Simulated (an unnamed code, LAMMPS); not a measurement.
# Aqueous Zn2+ and SO4 2-, 3.4 mol of salt per kg of water at 330 K (165 atoms): cheaper and dearer calculations compared, part 2 of 4

Aim: see how far forces, energy, pressure and gap of aqueous Zn2+ and SO4 2-, 3.4 mol of salt per kg of water at 330 K (165 atoms) move when the settings change, and what each change costs. A setting counts as converged where the r.m.s. difference of forces stays under 1 % of the r.m.s. force.

unnamed code; Kohn-Sham DFT, PBE+D4, PAW (set soft_2), plane waves.

The cell: 61 O, 3 S, 98 H and 3 Zn. The network of contacts between molecules at the start is that of the classical potential that made the cell. The density was typed from a rule of thumb and may lie off the real one at this temperature. Only the Γ point is sampled in the main run, in a cell whose shortest periodic width is 11 Å.

So far. Step 4 (Support functions low): Forces differ from the reference by 12 meV/Å r.m.s., 1.3 % of their size, over a tolerance of 1 %; the energy by -6.2 meV/atom and the pressure by -0.091 GPa. It took 3.8 min and 16 cycles; the reference's time can't be set against it, since the two runs asked for unlike analyses.

## Step 5: K-mesh 2×2×2

Large cells are often run on few k-points; this run checks whether the reference had enough.

This step: Kohn-Sham DFT, PBE+D4, PAW (set soft_2), plane waves (unnamed code).

input.yaml reads:

```yaml
crystal:
  lattice:
    - [11.34645, 0.0, 0.0]
    - [0.0, 11.34645, 0.0]
    - [0.0, 0.0, 11.34645]
  atoms:
    [... the 165 atom lines of step 3 ...]
kpoints:
  mp_grid: { grid: [2, 2, 2] }
hamiltonian:
  xc: pbe
  dispersion: d4
scf:
  occupations: { method: gaussian, width: 0.025 }
output:
  forces: true
  stress: true
  populations: true
  dos:
    method: { smearing: { sigma: 0.15 } }
    de: 0.1
    projected: { site_lists: { H: [H], O: [O], S: [S], Zn: [Zn] } }
  eigenvalues: true
```

Started as:

```bash
$ dft run input.yaml --threads 4 --pin off --max-ram 8192MiB --backend cpu --events-out ev --progress --plain --runs-dir out
```

Numbers of over 12 decimals in the logs are rounded to 6 here.

The program printed:

```text
[...]
Crystal: 165 atoms, lattice volume = 1460.764 Å³
Basis set: ecut = 420 eV, 28425 PW (Γ), exchange–correlation on 160×160×160 points (8 copies of the dense FFT grid, shifted against one another)
Bands: 424, of which v1, the nominal top of the filled ones, is band 259 counted from 1 (258 counted from 0)
Symmetry: 1 space group operations
[...]
k-points: 8
[...]
SCF iter   1: F=—  HF=-48848.145853 eV  |F-HF|=—  |Δ(HF+E_count)|=         —  Δρ=3.59e-3  dr2=1.73e-1  ethr=1.77e-3  ⟨swp⟩=5.5  Hψ=15005  notcnv=0  defer=811
[...]
SCF iter   8: F=—  HF=-48848.015677 eV  |F-HF|=—  |Δ(HF+E_count)|=   8.01e-7  Δρ=8.56e-6  dr2=9.22e-7  ethr=6.30e-10  ⟨swp⟩=3.0  Hψ=4793  notcnv=0  defer=1271
SCF iter   9: F=-48848.015677 eV  HF=-48848.015677 eV  |F-HF|=1.19e-8  |Δ(HF+E_count)|=   6.31e-8  Δρ=2.25e-6  dr2=7.38e-8  ethr=1.93e-11  ⟨swp⟩=14.0  Hψ=22500  notcnv=0
SCF 1 converged in 9 iterations: F = -48848.015677 eV  dr2 = 7.38e-8
[...]
SCF converged after 9 iterations
Free energy (F): -48848.015677 eV
[...]
Internal energy: -48848.015677 eV  (E = F + TS)
E sigma→0 (E₀):  -48848.015677 eV
Fermi energy:    1.860848 eV
[...]
Σ components = -48848.015677   (vs F -48848.015677, Δ=0.00e0)
--- Forces (eV/Å), atoms counted from 1 ---
  atom   1  O     -2.76541578     0.47890844     3.20331829
  atom   2  S      4.39817087    -0.37360646    -1.79026220
  atom   3  O     -4.74559072    -1.34738496    -0.42626821
  atom   4  O     -0.18356286     1.24694654    -1.25333855
[...]
atom 165  Zn     4.14471963     0.60913654     1.08071904
  max |Σ_I F_I| component: 4.02e-5 eV/Å
--- Stress (GPa, compression-positive) ---
        4.103735       0.382258       0.310313
        0.382258       3.814267      -0.143222
        0.310313      -0.143222       4.725956
  P = ⅓ Tr σ = 4.2147 GPa (42.147 kbar)
--- Band table (eV; the first three rows and the last of 8) ---
[...]
--- Löwdin populations: 165 sites ---
  site symbol       q [e]
     0      O      6.7196
     1      S      3.4147
     2      O      6.8649
[...]
164     Zn     10.4246
  spilling = 0.011852 (of n_electrons = 518.000000)
```

Run time: 4.2 min. Hardware: 4 threads of Arm Neoverse V2, shared host; peak memory 6.1 GiB; 16 min of CPU time.

The program notes that it cut back its work space to fit the memory limit.

Forces differ from the reference by 1.5 meV/Å r.m.s., 0.15 % of their size, well within a tolerance of 1 %; the energy by -0.29 meV/atom. It took 4.2 min and 9 cycles; the reference's time can't be set against it, since the two runs asked for unlike analyses.

## Step 6: Accuracy high

The program's preset is set to high. The cutoff stays at 420 eV, so this doesn't test the plane-wave basis.

input.yaml: that of step 5 with these lines changed.

```diff
@@ -8,3 +8,3 @@
 kpoints:
-  mp_grid: { grid: [2, 2, 2] }
+  mp_grid: { grid: [1, 1, 1] }
 hamiltonian:
@@ -23 +23,2 @@
   eigenvalues: true
+accuracy: high
```

The program printed:

```text
[...]
Crystal: 165 atoms, lattice volume = 1460.764 Å³
Basis set: ecut = 420 eV, 28425 PW (Γ), exchange–correlation on 180×180×180 points (8 copies of the dense FFT grid, shifted against one another)
Bands: 424, of which v1, the nominal top of the filled ones, is band 259 counted from 1 (258 counted from 0)
Symmetry: 1 space group operations
[...]
k-points: 1
[...]
SCF iter   1: F=—  HF=-48848.092608 eV  |F-HF|=—  |Δ(HF+E_count)|=         —  Δρ=3.59e-3  dr2=1.73e-1  ethr=1.77e-3  ⟨swp⟩=5.0  Hψ=1771  notcnv=0  defer=139
[...]
SCF iter  11: F=—  HF=-48847.968538 eV  |F-HF|=—  |Δ(HF+E_count)|=   4.13e-9  Δρ=5.75e-7  dr2=4.00e-9  ethr=4.05e-12  ⟨swp⟩=2.0  Hψ=524  notcnv=0
SCF iter  12: F=-48847.968538 eV  HF=-48847.968538 eV  |F-HF|=1.16e-10  |Δ(HF+E_count)|=   1.01e-9  Δρ=1.51e-7  dr2=3.61e-10  ethr=1.00e-12  ⟨swp⟩=5.0  Hψ=1469  notcnv=0
SCF 1 converged in 12 iterations: F = -48847.968538 eV  dr2 = 3.61e-10
[...]
SCF converged after 12 iterations
Free energy (F): -48847.968538 eV
[...]
Internal energy: -48847.968538 eV  (E = F + TS)
E sigma→0 (E₀):  -48847.968538 eV
Fermi energy:    1.860938 eV
[...]
Σ components = -48847.968538   (vs F -48847.968538, Δ=0.00e0)
--- Forces (eV/Å), atoms counted from 1 ---
  atom   1  O     -2.76580273     0.47730386     3.19651283
  atom   2  S      4.39080326    -0.37289059    -1.79116294
  atom   3  O     -4.73570834    -1.34509845    -0.41951224
  atom   4  O     -0.18461139     1.24579214    -1.25275582
[...]
atom 165  Zn     4.14797189     0.60682604     1.07557846
  max |Σ_I F_I| component: 6.72e-6 eV/Å
--- Stress (GPa, compression-positive) ---
        4.107689       0.381315       0.310840
        0.381315       3.814165      -0.144230
        0.310840      -0.144230       4.728281
  P = ⅓ Tr σ = 4.2167 GPa (42.167 kbar)
--- Band table (eV) ---
[...]
--- Löwdin populations: 165 sites ---
  site symbol       q [e]
     0      O      6.7195
     1      S      3.4147
     2      O      6.8651
[...]
164     Zn     10.4241
  spilling = 0.011851 (of n_electrons = 518.000000)
```

Wall time 36 s (4 threads); peak memory 2.2 GiB.

Forces differ from the reference by 0.012 meV/Å r.m.s., 0.0013 % of their size, well within a tolerance of 1 %.

## Step 7: Functional BLYP+D4

BLYP pairs Becke exchange with LYP correlation, a common choice for molecules and liquids; it tends to underbind solids.

This step: Kohn-Sham DFT, BLYP+D4, PAW (set soft_2), plane waves (unnamed code).

input.yaml, the sections that differ from step 6:

```yaml
hamiltonian:
  xc: blyp
  dispersion: d4
output:
  forces: true
  stress: true
  populations: true
  dos:
    method: { smearing: { sigma: 0.08 } }
    de: 0.1
    projected: { site_lists: { H: [H], O: [O], S: [S], Zn: [Zn] } }
  eigenvalues: true
# crystal, kpoints, scf: as in step 6
# accuracy: removed
```

The program printed:

```text
Engine: dft, aarch64-unknown-linux-gnu
Pseudopotentials: kind: paw
Pseudopotential: O, paw, valence charge 6, recommended cutoff 420 eV (normal), O.paw
Pseudopotential: S, paw, valence charge 6, recommended cutoff 420 eV (normal), S.paw
Pseudopotential: H, paw, valence charge 1, recommended cutoff 420 eV (normal), H.paw
Pseudopotential: Zn, paw, valence charge 12, recommended cutoff 420 eV (normal), Zn.paw
Functional definition: BLYP
  parameter beta = 0.0042
  parameter a = 0.04918
  parameter b = 0.132
  parameter c = 0.2533
  parameter d = 0.349
  exchange = b88_x(beta = beta)
  correlation = lyp_c(a = a, b = b, c = c, d = d)
Crystal: 165 atoms, lattice volume = 1460.764 Å³
Basis set: ecut = 420 eV, 28425 PW (Γ), exchange–correlation on 160×160×160 points (8 copies of the dense FFT grid, shifted against one another)
Bands: 424, of which v1, the nominal top of the filled ones, is band 259 counted from 1 (258 counted from 0)
Symmetry: 1 space group operations
Space group: P1 (ITA 1), of the structure as read, at distance tolerance 1.1e-4 Å
k-points: 1
Non-local potential: O, projectors of the file, l = 0: 2, l = 1: 2, l = 2: 1
Non-local potential: S, projectors of the file, l = 0: 2, l = 1: 2, l = 2: 2
Non-local potential: H, projectors of the file, l = 0: 2, l = 1: 1
Non-local potential: Zn, projectors of the file, l = 0: 2, l = 1: 2, l = 2: 3, l = 3: 1
PAW form: soft (Blöchl's): semilocal exchange-correlation on the pseudo side does not see the compensation charge
PAW frozen core: O, regenerated for the run's functional, and the local potential with it (the file was generated under x = pbe(κ = 0.804, μ = 0.219515), c = pbe(β = 0.066725))
PAW frozen core: S, regenerated for the run's functional, and the local potential with it (the file was generated under x = pbe(κ = 0.804, μ = 0.219515), c = pbe(β = 0.066725))
PAW frozen core: Zn, regenerated for the run's functional, and the local potential with it (the file was generated under x = pbe(κ = 0.804, μ = 0.219515), c = pbe(β = 0.066725))
PAW one-centre angular grid: O, 110 points (default); XC on 64 Gauss nodes
PAW one-centre angular grid: S, 110 points (default); XC on 64 Gauss nodes
PAW one-centre angular grid: H, 110 points (default); XC on 64 Gauss nodes
PAW one-centre angular grid: Zn, 590 points (default); XC on 64 Gauss nodes
Initial density: superposition of atomic densities (neutral atoms: chi_scale 0, normalization atom), corrected by the library's trained network
Initial wavefunctions: pseudopotential atomic-orbital guess
Functional: x = b88, c = lyp
SCF iter   1: F=—  HF=-52006.105387 eV  |F-HF|=—  |Δ(HF+E_count)|=         —  Δρ=3.04e-1  dr2=1.00e3  ethr=1.77e-3  ⟨swp⟩=23.0  Hψ=6295  notcnv=0  defer=151
preconditioner: auto → LDOS  [insulator: Δε(μ)=0.028 eV  Ē_g=17.372 eV  σ=0.025 eV  W_gap=0.58  n_scr=304 (ndim 8)  ℏωp=21.8 eV  f_vac=0.220  D(μ)=87.44/eV (n_scr^D=894)  ε∞_Penn≈2.6  β→1.0]
SCF iter   2: F=—  HF=-99434.897509 eV  |F-HF|=—  |Δ(HF+E_count)|=    4.74e4  Δρ=7.95e-1  dr2=7.38e3  ethr=1.77e-3  ⟨swp⟩=46.0  Hψ=21761  notcnv=123  defer=162  recentre
SCF iter   3: F=—  HF=-50523.334630 eV  |F-HF|=—  |Δ(HF+E_count)|=    4.89e4  Δρ=3.62e-1  dr2=1.08e3  ethr=1.77e-3  ⟨swp⟩=46.0  Hψ=17843  notcnv=37  defer=163
SCF iter   4: F=—  HF=-51065.357860 eV  |F-HF|=—  |Δ(HF+E_count)|=    5.42e2  Δρ=3.99e-1  dr2=1.95e3  ethr=1.77e-3  ⟨swp⟩=19.0  Hψ=10148  notcnv=0  defer=162
SCF iter   5: F=—  HF=-49276.866300 eV  |F-HF|=—  |Δ(HF+E_count)|=    1.79e3  Δρ=2.01e-1  dr2=1.24e3  ethr=1.77e-3  ⟨swp⟩=45.0  Hψ=4351  notcnv=0  defer=164
SCF iter   6: F=—  HF=-49116.229036 eV  |F-HF|=—  |Δ(HF+E_count)|=    1.61e2  Δρ=1.39e-1  dr2=2.41e2  ethr=1.77e-3  ⟨swp⟩=14.0  Hψ=2475  notcnv=0  defer=165
SCF iter   7: F=—  HF=-49069.873234 eV  |F-HF|=—  |Δ(HF+E_count)|=    4.64e1  Δρ=1.09e-1  dr2=1.50e2  ethr=1.77e-3  ⟨swp⟩=9.0  Hψ=929  notcnv=0  defer=165
SCF iter   8: F=—  HF=-49026.627995 eV  |F-HF|=—  |Δ(HF+E_count)|=    4.32e1  Δρ=6.96e-2  dr2=5.96e1  ethr=1.77e-3  ⟨swp⟩=12.0  Hψ=968  notcnv=0  defer=165
SCF iter   9: F=—  HF=-49299.864137 eV  |F-HF|=—  |Δ(HF+E_count)|=    2.73e2  Δρ=2.14e-1  dr2=4.35e2  ethr=1.77e-3  ⟨swp⟩=15.0  Hψ=4938  notcnv=0  defer=163  recentre
SCF iter  10: F=—  HF=-52707.744305 eV  |F-HF|=—  |Δ(HF+E_count)|=    3.41e3  Δρ=4.01e-1  dr2=1.74e3  ethr=1.77e-3  ⟨swp⟩=46.0  Hψ=12084  notcnv=11  defer=164
[...]
SCF iter  28: F=—  HF=-55040.251112 eV  |F-HF|=—  |Δ(HF+E_count)|=    2.81e3  Δρ=3.23e-1  dr2=5.16e2  ethr=1.77e-3  ⟨swp⟩=21.0  Hψ=8056  notcnv=0  defer=160
SCF iter  29: F=—  HF=-49238.089521 eV  |F-HF|=—  |Δ(HF+E_count)|=    5.80e3  Δρ=1.42e-1  dr2=3.58e2  ethr=1.77e-3  ⟨swp⟩=18.0  Hψ=2842  notcnv=0  defer=160
SCF iter  30: F=—  HF=-49173.605207 eV  |F-HF|=—  |Δ(HF+E_count)|=    6.45e1  Δρ=1.13e-1  dr2=3.66e2  ethr=1.77e-3  ⟨swp⟩=9.0  Hψ=983  notcnv=0  defer=165
SCF iter  31: F=—  HF=-55887.831822 eV  |F-HF|=—  |Δ(HF+E_count)|=    6.71e3  Δρ=3.91e-1  dr2=1.23e3  ethr=1.77e-3  ⟨swp⟩=33.0  Hψ=7776  notcnv=0  defer=162  recentre
SCF iter  32: F=—  HF=-54803.484119 eV  |F-HF|=—  |Δ(HF+E_count)|=    1.08e3  Δρ=3.70e-1  dr2=8.60e2  ethr=1.93e-7  ⟨swp⟩=143.0  Hψ=57470  notcnv=0
Mixer restart at iter 32: flushing history
iteration 32: the SCF's residuals had fallen too slowly under its mixing. It goes on by minimising its free energy, and can end on another state than longer mixing would; under `scf.algorithm: density_mixing` no SCF does so, but by `scf.convergence.dm_fallback`
SCF iter  33: F=—  HF=-49196.564536 eV  |F-HF|=—  |Δ(HF+E_count)|=    5.61e3  Δρ=1.87e-1  dr2=1.23e3  ethr=1.93e-7  ⟨swp⟩=17.0  Hψ=6919  notcnv=0
SCF iter  34: F=—  HF=-49006.474987 eV  |F-HF|=—  |Δ(HF+E_count)|=    1.90e2  Δρ=2.05e-2  dr2=4.39e0  ethr=1.93e-7  ⟨swp⟩=19.0  Hψ=6296  notcnv=0
SCF iter  35: F=—  HF=-49004.947014 eV  |F-HF|=—  |Δ(HF+E_count)|=    1.53e0  Δρ=1.92e-3  dr2=3.66e-2  ethr=1.93e-7  ⟨swp⟩=14.0  Hψ=3865  notcnv=0
SCF iter  36: F=—  HF=-49004.934810 eV  |F-HF|=—  |Δ(HF+E_count)|=   1.22e-2  Δρ=2.04e-4  dr2=3.22e-4  ethr=1.93e-7  ⟨swp⟩=9.0  Hψ=2867  notcnv=0
Error: SIGTERM received: cancelled by the caller after 36 completed SCF iterations
```

Run time: 11 min. Hardware: 4 threads; peak memory 2.3 GiB.

Residual by cycle:

cycle, log10 residual and a bar from the least value:
```
        1        3.0 #############################
        4        3.3 ##############################
        7        2.2 #########################
       11        3.1 #############################
       14        3.0 #############################
       17        3.0 #############################
       20        3.1 #############################
       23        2.9 ############################
       26        2.9 ############################
       30        2.6 ###########################
       33        3.1 #############################
       36       -3.5
```

The run was cut off at its time limit.

After 36 cycles the residual stands at 3.2e-4.

The program's message: “Error: SIGTERM received: cancelled by the caller after 36 completed SCF iterations”

The session had allowed this step about 11 min.

(Continued in part 3 of 4.)

[Logs are printed without paths, hosts, clocks, repeated set-up lines and the standing remarks that a program may print on its own settings, such as how far it seeks lower states.]

[Hosts, paths, dates, database ids (printed as entryN), source tags and the programs' standing remarks are cut or masked in the printed files.]
